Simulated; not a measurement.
**Phonons of TlBMo3 (Mo3TlB antiperovskite)**

Question: is the lattice of TlBMo3 (Mo3TlB antiperovskite) stable, and if so, what are its coupling constant and resistivity?

Program: an electronic-structure code. Level of theory: DFT PBEsol, scalar-relativistic, plane waves, PAW. Results are calculated unless marked as measured.

The structure was built from a prototype and need not be the compound's stable phase.

## (1) The starting structure

The structure is cubic, space group Pm-3m (No. 221). Conventional cell: a = 4.301 Å, b = 4.301 Å, c = 4.301 Å, α = 90.00°, β = 90.00°, γ = 90.00°. Tl has 12 Mo at 3.04 Å nearest. Mo has 2 B at 2.15 Å and 8 Mo at 3.04 Å and 4 Tl at 3.04 Å nearest. B has 6 Mo at 2.15 Å nearest. Farther neighbours are not listed.

## (2) Rough relaxation

Large forces or a large pressure at the start call for a first relaxation with loose thresholds.

The input, input.yaml:

```yaml
crystal:
  lattice:
    - [4.30102, 0.0, 0.0]
    - [0.0, 4.30102, 0.0]
    - [0.0, 0.0, 4.30102]
  atoms:
    - { symbol: Tl, position: [0.0, 0.0, 0.0] }
    - { symbol: Mo, position: [0.5, 0.5, 0.0] }
    - { symbol: Mo, position: [0.5, 0.0, 0.5] }
    - { symbol: Mo, position: [0.0, 0.5, 0.5] }
    - { symbol: B, position: [0.5, 0.5, 0.5] }
kpoints:
  mp_grid: { grid: [6, 6, 6] }
hamiltonian:
  xc: pbesol
scf:
  occupations: { method: gaussian, width: 0.1 }
output:
  forces: true
  stress: true
  eigenvalues: true
relax:
  adjacent_minimum: "off"
  f_tol: 0.05
  max_steps: 80
  cell: { stress_tol: 0.5 }
```

Run with:

```console
$ dft run input.yaml --threads 4 --pin off --max-ram 16384MiB --backend cpu --events-out ev --progress --plain --runs-dir out
```

Numbers of over 12 decimals in the logs are rounded to 6 here.

The log of the run:

```text
The last accepted step is kept in <dir> (removed where the run ends without a failure and the disk answers)
Engine: dft, aarch64-unknown-linux-gnu
Pseudopotentials: kind: paw
Pseudopotential: Tl, paw, valence charge 13, recommended cutoff 420 eV (normal), Tl.paw
Pseudopotential: Mo, paw, valence charge 14, recommended cutoff 420 eV (normal), Mo.paw
Pseudopotential: B, paw, valence charge 3, recommended cutoff 420 eV (normal), B.paw
Functional definition: PBEsol
  exchange = pbesol_x
  correlation = pbesol_c
Crystal: 5 atoms, lattice volume = 79.564 Å³
Basis set: ecut = 420 eV, 1551 PW (Γ), exchange–correlation on 60×60×60 points (8 copies of the dense FFT grid, shifted against one another)
Bands: 35, of which v1, the nominal top of the filled ones, is band 29 counted from 1 (28 counted from 0)
Symmetry: 48 space group operations
Space group: Pm-3m (ITA 221), of the structure as read, at distance tolerance 4.3e-5 Å
k-points: 20 of 216
Non-local potential: Tl, projectors of the file, l = 0: 2, l = 1: 2, l = 2: 2, l = 3: 1
Non-local potential: Mo, projectors of the file, l = 0: 3, l = 1: 2, l = 2: 2, l = 3: 1
Non-local potential: B, projectors of the file, l = 0: 2, l = 1: 2, l = 2: 1
PAW form: soft (Blöchl's): semilocal exchange-correlation on the pseudo side does not see the compensation charge
PAW frozen core: Tl, regenerated for the run's functional, and the local potential with it (the file was generated under x = pbe(κ = 0.804, μ = 0.219515), c = pbe(β = 0.066725))
PAW frozen core: Mo, regenerated for the run's functional, and the local potential with it (the file was generated under x = pbe(κ = 0.804, μ = 0.219515), c = pbe(β = 0.066725))
PAW frozen core: B, regenerated for the run's functional, and the local potential with it (the file was generated under x = pbe(κ = 0.804, μ = 0.219515), c = pbe(β = 0.066725))
PAW one-centre angular grid: Tl, 590 points (default); XC on 64 Gauss nodes
PAW one-centre angular grid: Mo, 590 points (default); XC on 64 Gauss nodes
PAW one-centre angular grid: B, 110 points (default); XC on 64 Gauss nodes
Initial density: superposition of atomic densities (neutral atoms: chi_scale 0, normalization atom), corrected by the library's trained network
Initial wavefunctions: pseudopotential atomic-orbital guess
Functional: x = pbesol(κ = 0.804, μ = 0.123457), c = pbesol(β = 0.046)
SCF iter   1: F=—  HF=-26138.719203 eV  |F-HF|=—  |Δ(HF+E_count)|=         —  Δρ=8.18e-3  dr2=3.21e-2  ethr=1.77e-3  ⟨swp⟩=5.2  Hψ=2502  notcnv=0
preconditioner: auto → Kerker (q_TF=auto, 2.588 Å⁻¹)  [metal: Δε(μ)=0.041 eV  Ē_g=7.031 eV  σ=0.100 eV  W_gap=0.22  n_scr=26 (ndim 8)  ℏωp=24.3 eV  f_vac=0.000  D(μ)=3.56/eV (n_scr^D=26)]
SCF iter   2: F=—  HF=-26138.711162 eV  |F-HF|=—  |Δ(HF+E_count)|=   8.04e-3  Δρ=4.02e-3  dr2=8.51e-3  ethr=5.53e-5  ⟨swp⟩=1.4  Hψ=908  notcnv=0
SCF iter   3: F=—  HF=-26138.708249 eV  |F-HF|=—  |Δ(HF+E_count)|=   2.91e-3  Δρ=4.86e-4  dr2=1.29e-4  ethr=1.47e-5  ⟨swp⟩=2.0  Hψ=950  notcnv=0
SCF iter   4: F=—  HF=-26138.708241 eV  |F-HF|=—  |Δ(HF+E_count)|=   8.10e-6  Δρ=7.59e-5  dr2=6.64e-6  ethr=2.23e-7  ⟨swp⟩=2.4  Hψ=1069  notcnv=0
SCF iter   5: F=—  HF=-26138.708281 eV  |F-HF|=—  |Δ(HF+E_count)|=   4.09e-5  Δρ=2.41e-5  dr2=6.57e-7  ethr=1.15e-8  ⟨swp⟩=2.0  Hψ=935  notcnv=0
SCF iter   6: F=-26138.708281 eV  HF=-26138.708281 eV  |F-HF|=1.21e-8  |Δ(HF+E_count)|=   1.63e-7  Δρ=4.94e-6  dr2=2.29e-8  ethr=1.72e-10  ⟨swp⟩=6.1  Hψ=2483  notcnv=0
SCF 1 converged in 6 iterations: F = -26138.708281 eV  dr2 = 2.29e-8
  greatest PAW one-centre occupation: 0.999 electrons in one spin orbital (limit 2), on the Mo atom at site 3 (counted from 0), in its partial waves of l = 0
relax step   1: F+E_penalty+E_count = -26138.70828126 eV  Δ(F+E_penalty+E_count) = +0.000e0 eV  max|allowed force component| = 3.492e-29 eV/Å  Δτ_max = 0.0000 Å  P = -8.884 GPa  Ω = 79.564 Å³  (6 SCF iters, dr2 threshold 1.00e-7 eV, accepted)
Crystal: 5 atoms, lattice volume = 72.852 Å³
Basis set: ecut = 420 eV, 1365 PW (Γ), exchange–correlation on 60×60×60 points (8 copies of the dense FFT grid, shifted against one another)
Initial density: handed on by an earlier stage of this run
Initial wavefunctions: those handed on with the density
iter 1 solved again at ethr=4.35e-4 eV; its pass at ethr=3.10e-3 eV (dr2=2.52e-1 eV) is discarded
SCF iter   1: F=—  HF=-26138.796501 eV  |F-HF|=—  |Δ(HF+E_count)|=         —  Δρ=1.34e-2  dr2=2.60e-1  ethr=4.35e-4  ⟨swp⟩=1.1  Hψ=3341  notcnv=0
preconditioner: auto → Kerker (q_TF=auto, 2.627 Å⁻¹)  [metal: Δε(μ)=0.053 eV  Ē_g=7.467 eV  σ=0.100 eV  W_gap=0.28  n_scr=26 (ndim 8)  ℏωp=25.4 eV  f_vac=0.000  D(μ)=3.35/eV (n_scr^D=26)]
SCF iter   2: F=—  HF=-26138.747810 eV  |F-HF|=—  |Δ(HF+E_count)|=   4.87e-2  Δρ=6.66e-3  dr2=6.97e-2  ethr=4.35e-4  ⟨swp⟩=2.0  Hψ=859  notcnv=0
SCF iter   3: F=—  HF=-26138.730267 eV  |F-HF|=—  |Δ(HF+E_count)|=   1.75e-2  Δρ=9.64e-4  dr2=1.42e-3  ethr=1.20e-4  ⟨swp⟩=2.0  Hψ=938  notcnv=0
SCF iter   4: F=—  HF=-26138.729876 eV  |F-HF|=—  |Δ(HF+E_count)|=   3.91e-4  Δρ=2.16e-4  dr2=5.07e-5  ethr=2.45e-6  ⟨swp⟩=2.0  Hψ=953  notcnv=0
SCF iter   5: F=—  HF=-26138.729868 eV  |F-HF|=—  |Δ(HF+E_count)|=   7.97e-6  Δρ=3.58e-5  dr2=1.22e-6  ethr=8.75e-8  ⟨swp⟩=2.0  Hψ=949  notcnv=0
SCF iter   6: F=-26138.729868 eV  HF=-26138.729868 eV  |F-HF|=1.59e-8  |Δ(HF+E_count)|=   3.15e-7  Δρ=8.47e-6  dr2=4.04e-8  ethr=8.62e-10  ⟨swp⟩=6.2  Hψ=2805  notcnv=0
SCF 2 converged in 6 iterations: F = -26138.729868 eV  dr2 = 4.04e-8
relax step   2: F+E_penalty+E_count = -26138.72986782 eV  Δ(F+E_penalty+E_count) = -2.159e-2 eV  max|allowed force component| = 1.630e-29 eV/Å  Δτ_max = 0.0000 Å  P = +9.434 GPa  Ω = 72.852 Å³  energy of the carried Pulay correction = +2.687e-3 eV  (6 SCF iters, dr2 threshold 5.00e-7 eV, accepted)
Crystal: 5 atoms, lattice volume = 76.161 Å³
Basis set: ecut = 420 eV, 1503 PW (Γ), exchange–correlation on 60×60×60 points (8 copies of the dense FFT grid, shifted against one another)
iter 1 solved again at ethr=1.29e-4 eV; its pass at ethr=3.10e-3 eV (dr2=7.47e-2 eV) is discarded
SCF iter   1: F=—  HF=-26138.833989 eV  |F-HF|=—  |Δ(HF+E_count)|=         —  Δρ=6.88e-3  dr2=7.53e-2  ethr=1.29e-4  ⟨swp⟩=1.0  Hψ=3238  notcnv=0
preconditioner: auto → Kerker (q_TF=auto, 2.607 Å⁻¹)  [metal: Δε(μ)=0.014 eV  Ē_g=7.248 eV  σ=0.100 eV  W_gap=0.08  n_scr=26 (ndim 8)  ℏωp=24.8 eV  f_vac=0.000  D(μ)=4.04/eV (n_scr^D=32)]
SCF iter   2: F=—  HF=-26138.819933 eV  |F-HF|=—  |Δ(HF+E_count)|=   1.41e-2  Δρ=3.44e-3  dr2=2.06e-2  ethr=1.29e-4  ⟨swp⟩=2.0  Hψ=800  notcnv=0
SCF iter   3: F=—  HF=-26138.814847 eV  |F-HF|=—  |Δ(HF+E_count)|=   5.09e-3  Δρ=4.96e-4  dr2=3.84e-4  ethr=3.55e-5  ⟨swp⟩=2.0  Hψ=926  notcnv=0
SCF iter   4: F=—  HF=-26138.814771 eV  |F-HF|=—  |Δ(HF+E_count)|=   7.58e-5  Δρ=1.12e-4  dr2=1.56e-5  ethr=6.63e-7  ⟨swp⟩=2.1  Hψ=933  notcnv=0
iter 5 did not close the SCF: its close was put off for the readings that it lacked (scf_convergence_deferred on its scf_iter line)
SCF iter   5: F=-26138.814766 eV  HF=-26138.814766 eV  |F-HF|=1.99e-7  |Δ(HF+E_count)|=   4.87e-6  Δρ=1.78e-5  dr2=3.50e-7  ethr=2.68e-8  ⟨swp⟩=2.1  Hψ=966  notcnv=0
SCF iter   6: F=-26138.814766 eV  HF=-26138.814766 eV  |F-HF|=7.71e-10  |Δ(HF+E_count)|=   4.70e-8  Δρ=3.21e-6  dr2=5.81e-9  ethr=6.03e-10  ⟨swp⟩=2.8  Hψ=2557  notcnv=0
SCF 3 converged in 6 iterations: F = -26138.814766 eV  dr2 = 5.81e-9
  greatest PAW one-centre occupation: 0.999 electrons in one spin orbital (limit 2), on the Mo atom at site 1 (counted from 0), in its partial waves of l = 0
relax step   3: F+E_penalty+E_count = -26138.81476637 eV  Δ(F+E_penalty+E_count) = -8.490e-2 eV  max|allowed force component| = 5.364e-30 eV/Å  Δτ_max = 0.0000 Å  P = -0.686 GPa  Ω = 76.161 Å³  energy of the carried Pulay correction = +1.333e-3 eV  (6 SCF iters, dr2 threshold 5.00e-7 eV, accepted)
[...]
relax step   4: F+E_penalty+E_count = -26138.81539630 eV  Δ(F+E_penalty+E_count) = -6.299e-4 eV  max|allowed force component| = 8.914e-30 eV/Å  Δτ_max = 0.0000 Å  P = -0.047 GPa  Ω = 75.927 Å³  energy of the carried Pulay correction = +1.427e-3 eV  (6 SCF iters, dr2 threshold 5.00e-7 eV, accepted)
Initial wavefunctions: pseudopotential atomic-orbital guess (no wavefunctions were taken with the density)
iter 1 solved again at ethr=2.64e-8 eV; its pass at ethr=3.10e-3 eV (dr2=1.53e-5 eV) is discarded
SCF iter   1: F=—  HF=-26138.814023 eV  |F-HF|=—  |Δ(HF+E_count)|=         —  Δρ=8.54e-5  dr2=8.16e-7  ethr=2.64e-8  ⟨swp⟩=3.5  Hψ=4501  notcnv=0
preconditioner: auto → Kerker (q_TF=auto, 2.609 Å⁻¹)  [metal: Δε(μ)=0.015 eV  Ē_g=7.252 eV  σ=0.100 eV  W_gap=0.08  n_scr=26 (ndim 8)  ℏωp=24.8 eV  f_vac=0.000  D(μ)=3.71/eV (n_scr^D=32)]
SCF iter   2: F=—  HF=-26138.814048 eV  |F-HF|=—  |Δ(HF+E_count)|=   2.47e-5  Δρ=4.53e-5  dr2=2.08e-7  ethr=1.41e-9  ⟨swp⟩=2.0  Hψ=816  notcnv=0
iter 3 did not close the SCF: its close was put off for the readings that it lacked (scf_convergence_deferred on its scf_iter line)
SCF iter   3: F=-26138.814048 eV  HF=-26138.814048 eV  |F-HF|=6.51e-10  |Δ(HF+E_count)|=   1.61e-7  Δρ=3.94e-6  dr2=4.10e-9  ethr=3.58e-10  ⟨swp⟩=2.0  Hψ=1074  notcnv=0
iter 4 did not close the SCF: its close was put off for the readings that it lacked (scf_convergence_deferred on its scf_iter line)
SCF iter   4: F=-26138.814048 eV  HF=-26138.814048 eV  |F-HF|=1.13e-10  |Δ(HF+E_count)|=  8.62e-10  Δρ=3.67e-7  dr2=1.33e-10  ethr=7.07e-12  ⟨swp⟩=2.0  Hψ=983  notcnv=0
iter 5 did not close the SCF: its close was put off for the readings that it lacked (scf_convergence_deferred on its scf_iter line)
SCF iter   5: F=-26138.814048 eV  HF=-26138.814048 eV  |F-HF|=7.28e-12  |Δ(HF+E_count)|=  3.64e-11  Δρ=8.22e-8  dr2=7.58e-12  ethr=1.00e-12  ⟨swp⟩=1.4  Hψ=711  notcnv=0
SCF iter   6: F=-26138.814048 eV  HF=-26138.814048 eV  |F-HF|=3.64e-12  |Δ(HF+E_count)|=  3.64e-12  Δρ=1.69e-8  dr2=4.82e-13  ethr=1.00e-12  ⟨swp⟩=1.0  Hψ=1480  notcnv=0
SCF 5 converged in 6 iterations: F = -26138.814048 eV  dr2 = 4.82e-13
relax step   5: F+E_penalty+E_count = -26138.81404835 eV  Δ(F+E_penalty+E_count) = +1.348e-3 eV  max|allowed force component| = 2.104e-29 eV/Å  Δτ_max = 0.0000 Å  P = -0.054 GPa  Ω = 75.927 Å³  stress off target by 5.37e-2 GPa  SCF on the basis re-selected at this cell (its energy is not comparable with the rows above)  (6 SCF iters)
basis re-selected at this cell: Δ(F+E_penalty+E_count) = +1.348e-3 eV, ΔP = -0.007 GPa vs the last step (what re-selecting the basis moved, of the pressure what is left beyond the Pulay correction that the steps carried, after the strain that the cell walked since its last selection, with what the two solves' SCF thresholds leave and, on support functions, any second-order correction that the steps lacked; it is no m [...]
SCF converged after 6 iterations
Free energy (F): -26138.814048 eV
Harris-Foulkes:  -26138.814048 eV  (|F-HF|=3.64e-12)
Internal energy: -26138.795481 eV  (E = F + TS)
E sigma→0 (E₀):  -26138.804765 eV
Entropy (-TS):   -0.018567 eV (-3.713 meV/atom)
Fermi energy:    17.908967 eV
--- Per-component energies (eV) ---
  E_band       = -156.641808
  E_kinetic    = 1713.023187
  E_local      = -3334.420148  (includes V_loc(G=0)·N_el)
  E_nonlocal   = 766.616097
  E_hartree    = 1141.606627
  E_xc         = -807.419076
  E_vxc        = -865.526686  (∫ρ·V_xc dr)
  E_paw        = -19529.708137  (= ΣΔE_a)
  E_vpaw       = -719.547670  (= ΣTr[D̂ρ^β])
  E_aug_tail   = 0.000159  (compensation charges beyond the density's cutoff)
  E_ewald      = -6089.175064
  E_core_change = 0.680874  (= ΣΔE_core)
  E_smearing   = -0.018567  (= −TS)
  E_closure    = 0.000000  (closes the sum)
  Σ components = -26138.814048   (vs F -26138.814048, Δ=0.00e0)
--- Forces (eV/Å), atoms counted from 1 ---
  atom   1  Tl     0.00000000     0.00000000    -0.00000000
  atom   2  Mo    -0.00000000    -0.00000000     0.00000000
  atom   3  Mo    -0.00000000     0.00000000     0.00000000
  atom   4  Mo    -0.00000000     0.00000000     0.00000000
  atom   5  B      0.00000000    -0.00000000    -0.00000000
  max |Σ_I F_I| component: 3.16e-29 eV/Å
--- Stress (GPa, compression-positive) ---
       -0.053719       0.000000      -0.000000
        0.000000      -0.053719      -0.000000
       -0.000000      -0.000000      -0.053719
  P = ⅓ Tr σ = -0.0537 GPa (-0.537 kbar)
--- Band table (eV; the first three rows and the last of 20) ---
  k-point 0: bands = [... 25 lower, 17.0719, 17.0719, 18.4188, 18.4188, 18.4188, 19.0409, 19.0409, 20.6036, ... 2 higher]
  k-point 1: bands = [... 25 lower, 16.5109, 16.5109, 18.0233, 18.2783, 18.4829, 18.4829, 19.0242, 20.2412, ... 2 higher]
  k-point 2: bands = [... 25 lower, 15.7506, 16.1202, 17.2457, 18.0036, 18.2577, 18.2577, 18.8770, 19.4454, ... 2 higher]
  k-point 19: bands = [... 25 lower, 16.6732, 16.6732, 16.6732, 17.3231, 17.3231, 17.3231, 18.9695, 18.9695, ... 2 higher]
--- Relaxed structure (4 steps of the walk, 4 accepted, 1 SCFs on fresh bases) ---
  F+E_penalty+E_count = -26138.81404835 eV   max|allowed force component| = 2.104e-29 eV/Å   (the final SCF, on the basis selected at the relaxed cell)
  cell:  # Å, volume = 75.9269 Å³
    - [4.234465, 0, 0]
    - [0, 4.234465, 0.0]
    - [0, 0.0, 4.234465]
  atoms:
    - { symbol: Tl, position: [0, 0, 0] }
    - { symbol: Mo, position: [0.5, 0.5, 0] }
    - { symbol: Mo, position: [0.5, 0, 0.5] }
    - { symbol: Mo, position: [0, 0.5, 0.5] }
    - { symbol: B, position: [0.5, 0.5, 0.5] }
```

Run time: 4.7 s. Hardware: 4 threads of Arm Neoverse V1, shared host; peak memory 0.42 GiB; 17 s of CPU time.

Step by step:

| step | energy less that of the first step (eV) | largest force component (eV/Å) | pressure (GPa) | volume (Å³) |
| --- | --- | --- | --- | --- |
| 1 | 0.0000 | 0.0000 | -8.88 | 79.56 |
| 2 | -0.0216 | 0.0000 | 9.43 | 72.85 |
| 3 | -0.1065 | 0.0000 | -0.69 | 76.16 |
| 4 | -0.1071 | 0.0000 | -0.05 | 75.93 |
| 5* | -0.1058 | 0.0000 | -0.05 | 75.93 |

Relaxation steps marked * repeat the geometry before them on a plane-wave basis chosen anew for their cell, so energy and pressure can jump there.

Forces are held to the 48 operations that the run works with; a distortion that breaks them can't arise in this run.

| conventional cell, symmetrised | before | after | change |
| --- | --- | --- | --- |
| a (Å) | 4.301 | 4.234 | -1.5 % |
| b (Å) | 4.301 | 4.234 | -1.5 % |
| c (Å) | 4.301 | 4.234 | -1.5 % |
| volume (Å³/atom) | 15.91 | 15.19 | -4.6 % |

The relaxed structure:

```cif
data_structure
_symmetry_space_group_name_H-M 'P 1'
_symmetry_Int_Tables_number 1
_cell_length_a 4.2345
_cell_length_b 4.2345
_cell_length_c 4.2345
_cell_angle_alpha 90.000
_cell_angle_beta 90.000
_cell_angle_gamma 90.000
_cell_volume 75.93
loop_
_atom_site_label
_atom_site_type_symbol
_atom_site_fract_x
_atom_site_fract_y
_atom_site_fract_z
_atom_site_occupancy
Tl1 Tl 0.00000 0.00000 0.00000 1
Mo2 Mo 0.50000 0.50000 0.00000 1
Mo3 Mo 0.50000 0.00000 0.50000 1
Mo4 Mo 0.00000 0.50000 0.50000 1
B5 B 0.50000 0.50000 0.50000 1
```

This step gave:

```yaml
pressure: -0.05372 GPa
volume_per_atom: 15.19 Å³
metallic_on_mesh: yes
gap_on_the_k_mesh: 0 eV
```

The largest force is now zero by symmetry and the largest stress component 0.054 GPa.

## (3) Relaxing cell and atoms

Lattice constant and positions set the bands and the force constants, so the cell is relaxed first.

input.yaml, the sections that differ from step 2:

```yaml
crystal:
  lattice:
    - [4.2344649954, 0.0, 0.0]
    - [0.0, 4.2344649954, 0.0]
    - [0.0, 0.0, 4.2344649954]
  atoms:
    - { symbol: Tl, position: [0.0, 0.0, 0.0] }
    - { symbol: Mo, position: [0.5, 0.5, 0.0] }
    - { symbol: Mo, position: [0.5, 0.0, 0.5] }
    - { symbol: Mo, position: [0.0, 0.5, 0.5] }
    - { symbol: B, position: [0.5, 0.5, 0.5] }
relax:
  adjacent_minimum: "off"
  f_tol: 0.005
  max_steps: 80
  cell: { stress_tol: 0.05 }
# kpoints, hamiltonian, scf, output: as in step 2
```

The log of the run:

```text
[the first part of the log is left out]
  E_core_change = 0.680874  (= ΣΔE_core)
  E_smearing   = -0.018565  (= −TS)
  E_closure    = -0.000000  (closes the sum)
  Σ components = -26138.814027   (vs F -26138.814027, Δ=0.00e0)
[...]
--- Stress (GPa, compression-positive) ---
        0.043112       0.000000       0.000000
        0.000000       0.043112      -0.000000
        0.000000      -0.000000       0.043112
  P = ⅓ Tr σ = 0.0431 GPa (0.431 kbar)
--- Band table (eV; the first three rows and the last of 20) ---
[...]
--- Relaxed structure (2 steps of the walk, 2 accepted, 1 SCFs on fresh bases) ---
[...]
cell:  # Å, volume = 75.8919 Å³
    - [4.233814, 0, 0.0]
    - [0, 4.233814, 0]
    - [0.0, 0, 4.233814]
  atoms:
    - { symbol: Tl, position: [0, 0, 0] }
    - { symbol: Mo, position: [0.5, 0.5, 0] }
    - { symbol: Mo, position: [0.5, 0, 0.5] }
    - { symbol: Mo, position: [0, 0.5, 0.5] }
    - { symbol: B, position: [0.5, 0.5, 0.5] }
```

Run time: 2.9 s. Hardware: 4 threads; peak memory 0.42 GiB; 10 s of CPU time.

Little changed from the start: no atom moved by 0.005 Å and no cell edge by 0.1 %.

Numbers from this step:

* pressure: 0.04311 GPa
* volume per atom: 15.18 Å³

The largest force is now zero by symmetry and the largest stress component 0.043 GPa, small enough for phonons.

(Part 1 of 2 ends here.)

[Logs are printed without paths, hosts, clocks, repeated set-up lines and the standing remarks that a program may print on its own settings, such as how far it seeks lower states.]

[Hosts, paths, dates, database ids (printed as entryN), source tags and the programs' standing remarks are cut or masked in the printed files.]
